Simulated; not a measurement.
# TeMoS (1T monolayer (Janus)): band edges against the vacuum level, part 2 of 2

How far do hybrids and GW move each band edge of TeMoS (1T monolayer (Janus)) on an absolute scale?

Density functionals and G0W0, plane waves, PAW, Coulomb interaction cut off across the vacuum. Known limits of the many-body steps: not at the basis limit; coarse mesh for a sheet; no spin-orbit coupling.

So far. Step 3 (HSE06, 6×6×1 mesh): The gap stands +0.05 eV against PBE. Step 4 (PBE0, 6×6×1 mesh): The gap stands +0.34 eV against PBE.

### Step 5. G0W0@PBE, 109 bands, 6×6×1 mesh

Now the one-shot GW correction: screening in the RPA, then the self-energy of the levels asked for. This step takes PAW set soft_1 files.

This step: G0W0 on PBE, plane waves, PAW; PAW set soft_1.

input.yaml reads:

```yaml
crystal:
  lattice:
    - [3.3210968775, 0.0, 0.0]
    - [-1.6605484387, 2.8761542643, 0.0]
    - [0.0, 0.0, 30.2]
  atoms:
    - { symbol: Mo, position: [0.0, 0.0, 0.5091389458] }
    - { symbol: S, position: [0.3333333333, 0.6666666667, 0.557704859] }
    - { symbol: Te, position: [0.6666666667, 0.3333333333, 0.442295141] }
  periodic: [true, true, false]
kpoints:
  mp_grid: { grid: [6, 6, 1] }
hamiltonian:
  xc: pbe
  pseudopotentials: { kind: paw, paw: { folder: soft_1 } }
scf:
  occupations: { method: fixed }
gw:
  n_empty_bands: 91
  ecut_chi: 27.0
  qp_bands: [v2, c2]
  qp_kpoints: band_edges
  screening: { model: contour_deformation }
```

The run is started by

```bash
$ dft run input.yaml --threads 4 --pin off --max-ram 17510MiB --backend cpu --events-out ev --progress --plain --runs-dir out
```

Numbers of over 12 decimals in the logs are rounded to 6 here.

Log:

```text
[...]
Crystal: 3 atoms, lattice volume = 288.470 Å³
Basis set: ecut = 420 eV, 5741 PW (Γ)
Bands: 22, of which v1, the nominal top of the filled ones, is band 18 counted from 1 (17 counted from 0)
Symmetry: 6 space group operations
[...]
k-points: 7 of 36 (time reversal used)
[...]
5    20     -3.2860   -15.9791    -4.2861   -21.2498  0.6014    -2.2454    -2.3015  root ?
     6    17     -7.9171   -17.7132     2.6117   -15.4540  0.6336    -7.5659    -7.5646  root
     6    18     -4.7811   -16.7567    -0.1593   -17.6075  0.6499    -4.1096    -4.0895  root
     6    19     -4.1631   -15.7323    -2.4397   -18.9862  0.6451    -3.2347    -3.3489  root ?
     6    20     -3.9355   -15.4998    -3.6098   -20.0323  0.6287    -2.8963    -3.0127  root ?
[key lines of the parts left out:]
SCF converged after 11 iterations
Free energy (F): -12839.234103 eV
Fermi energy:    -4.781067 eV
```

The job ended after 24 s (4 threads of Arm Neoverse V1, shared host; peak memory 0.92 GiB).

This step gave:

```
bands summed                                 : 109
plane waves in the screening matrix          : 115
G0W0 gap on the mesh                         : 0.5635 eV
k of the valence top                         : 0.3333, 0.3333, 0
k of the conduction bottom                   : 0.1667, 0.1667, 0
starting gap on the mesh                     : 0.4578 eV
least direct G0W0 gap on the computed points : 0.7407 eV
```

The gap on the mesh goes from 0.46 eV to 0.56 eV, a correction of +0.11 eV. Between the two edge states, bare exchange in place of the xc potential would open the gap by 2.54 eV, and correlation takes back 2.44 eV. The start differs from the 0.27 eV found before because this mesh misses an edge.

### Step 6. G0W0@PBE, 277 bands, 6×6×1 mesh

Bands and screening cutoff are moved together, since each hides the error of the other.

input.yaml, as its differences from that of step 5:

```diff
@@ -18,4 +18,4 @@
 gw:
-  n_empty_bands: 91
-  ecut_chi: 27.0
+  n_empty_bands: 259
+  ecut_chi: 54.0
   qp_bands: [v2, c2]
```

Log:

```text
[...]
Crystal: 3 atoms, lattice volume = 288.470 Å³
Basis set: ecut = 420 eV, 5741 PW (Γ)
Bands: 22, of which v1, the nominal top of the filled ones, is band 18 counted from 1 (17 counted from 0)
Symmetry: 6 space group operations
[...]
k-points: 7 of 36 (time reversal used)
[...]
5    20     -3.2860   -15.9791    -4.6999   -21.2498  0.5813    -2.6880    -2.7152  root ?
     6    17     -7.9171   -17.7132     2.2999   -15.4540  0.6384    -7.8741    -7.8765  root
     6    18     -4.7811   -16.7567    -0.5273   -17.6075  0.6412    -4.4635    -4.4575  root
     6    19     -4.1631   -15.7323    -2.7560   -18.9862  0.6350    -3.6295    -3.6652  root
     6    20     -3.9355   -15.4998    -3.9678   -20.0323  0.6193    -3.3200    -3.3707  root
[key lines of the parts left out:]
SCF converged after 11 iterations
Free energy (F): -12839.234103 eV
Fermi energy:    -4.781067 eV
```

It took 93 s on 4 threads; peak memory 2.1 GiB.

This step gave:

```
bands summed                                 : 277
plane waves in the screening matrix          : 211
G0W0 gap on the mesh                         : 0.5836 eV
k of the valence top                         : 0.3333, 0.3333, 0
k of the conduction bottom                   : 0.1667, 0.1667, 0
starting gap on the mesh                     : 0.4578 eV
least direct G0W0 gap on the computed points : 0.7923 eV
```

Against the run with 6×6×1 mesh, 91 empty bands, screening to 27 eV, PAW set soft_1 files, the gap moves by +0.02 eV.

### Step 7. G0W0@PBE, 577 bands, 6×6×1 mesh

input.yaml, as its differences from that of step 6:

```diff
@@ -17,5 +17,6 @@
   occupations: { method: fixed }
+  convergence: { dr2_threshold: 1.0e-10 }
 gw:
-  n_empty_bands: 259
-  ecut_chi: 54.0
+  n_empty_bands: 559
+  ecut_chi: 90.0
   qp_bands: [v2, c2]
```

Log:

```text
[...]
Crystal: 3 atoms, lattice volume = 288.470 Å³
Basis set: ecut = 420 eV, 5741 PW (Γ)
Bands: 22, of which v1, the nominal top of the filled ones, is band 18 counted from 1 (17 counted from 0)
Symmetry: 6 space group operations
[...]
k-points: 7 of 36 (time reversal used)
[...]
5    20     -3.2858   -15.9790    -4.9109   -21.2497  0.5661    -2.9194    -2.9260  root ?
     6    17     -7.9170   -17.7131     2.1021   -15.4539  0.6344    -8.0751    -8.0742  root
     6    18     -4.7809   -16.7565    -0.7251   -17.6074  0.6353    -4.6562    -4.6551  root
     6    19     -4.1629   -15.7322    -2.9558   -18.9862  0.6278    -3.8525    -3.8648  root
     6    20     -3.9354   -15.4997    -4.1611   -20.0323  0.6111    -3.5421    -3.5639  root
[key lines of the parts left out:]
SCF converged after 16 iterations
Free energy (F): -12839.234103 eV
Fermi energy:    -4.780925 eV
```

Elapsed: 7.6 min, on 4 threads; peak memory 5.7 GiB; 29 min of CPU time.

Numbers from this step:

* bands summed: 577
* plane waves in the screening matrix: 593
* G0W0 gap on the mesh: 0.6081 eV
* k of the valence top: 0.3333, 0.3333, 0
* k of the conduction bottom: 0.1667, 0.1667, 0
* starting gap on the mesh: 0.4578 eV
* least direct G0W0 gap on the computed points: 0.7903 eV

Against the run with 6×6×1 mesh, 259 empty bands, screening to 54 eV, PAW set soft_1 files, the gap moves by +0.02 eV.

### Step 8. Edges on one scale

Energies in eV below the vacuum level of the top face. Times are wall times on 4 threads of Arm Neoverse V1, shared host, good to a factor of about two.

| level | mesh | ionisation potential | electron affinity | difference | time |
| --- | --- | --- | --- | --- | --- |
| PBE | 6×6×1 | 5.44 | 5.16 | 0.27 | 4.2 s |
| HSE06 | 6×6×1 | 5.67 | 5.35 | 0.32 | 71 s |
| PBE0 | 6×6×1 | 5.90 | 5.29 | 0.61 | 68 s |
| G0W0@PBE, 109 bands | 6×6×1 | 4.75 | 4.18 | 0.56 | 24 s |
| G0W0@PBE, 277 bands | 6×6×1 | 5.12 | 4.53 | 0.58 | 93 s |
| G0W0@PBE, 577 bands | 6×6×1 | 5.31 | 4.70 | 0.61 | 7.6 min |

### Step 9. What came out

| Property | Result |
| --- | --- |
| PBE | IP 5.44 eV, EA 5.16 eV |
| HSE06 | IP 5.67 eV, EA 5.35 eV |
| PBE0 | IP 5.90 eV, EA 5.29 eV |
| G0W0@PBE, 577 bands (short of the band limit) | IP 5.31 eV, EA 4.70 eV |
| estimated G0W0 limit | IP 5.50 eV, EA 4.86 eV |
| known limits | not at the basis limit; coarse mesh for a sheet; no spin-orbit coupling |

What this shows: From 109 to 577 bands the ionisation potential grows by +0.57 eV while the gap changes by +0.04 eV. A line in one over the bands estimates limits of 5.50 eV and 4.86 eV; the pair below gives 5.35 eV for the first, so the estimate is still climbing and is likely low. The sheet has a dipole: the vacuum levels of its two faces differ (by 1.32 eV in one of the runs), so the bottom face's values shift. The 6×6×1 mesh misses a band edge: over a band path and the mesh of a run apart the PBE gap is 0.27 eV, so the G0W0 gap over the zone may lie about 0.18 eV below its value on the mesh. Absolute G0W0 levels, the valence edge above all, usually converge more slowly with bands than the gap, and all values hold for this one mesh. The mesh in the plane is coarse for a sheet; gap and any exciton binding can still move on denser ones. The many-body steps are scalar-relativistic: spin-orbit coupling is not in them.

[Paths, hosts, dates, memory and timing lines, banners, echoed tables and standing remarks are left out of the program output.]

[Logs are printed without paths, hosts, clocks, repeated set-up lines and the standing remarks that a program may print on its own settings, such as how far it seeks lower states.]

[Runs of the session that timed out or met a known fault of the program may be left out.]

[Cells called generated may have been cut or substituted from an entry of the Crystallography Open Database or the Materials Project.]

[Hosts, paths, dates, database ids (printed as entryN), source tags and the programs' standing remarks are cut or masked in the printed files.]
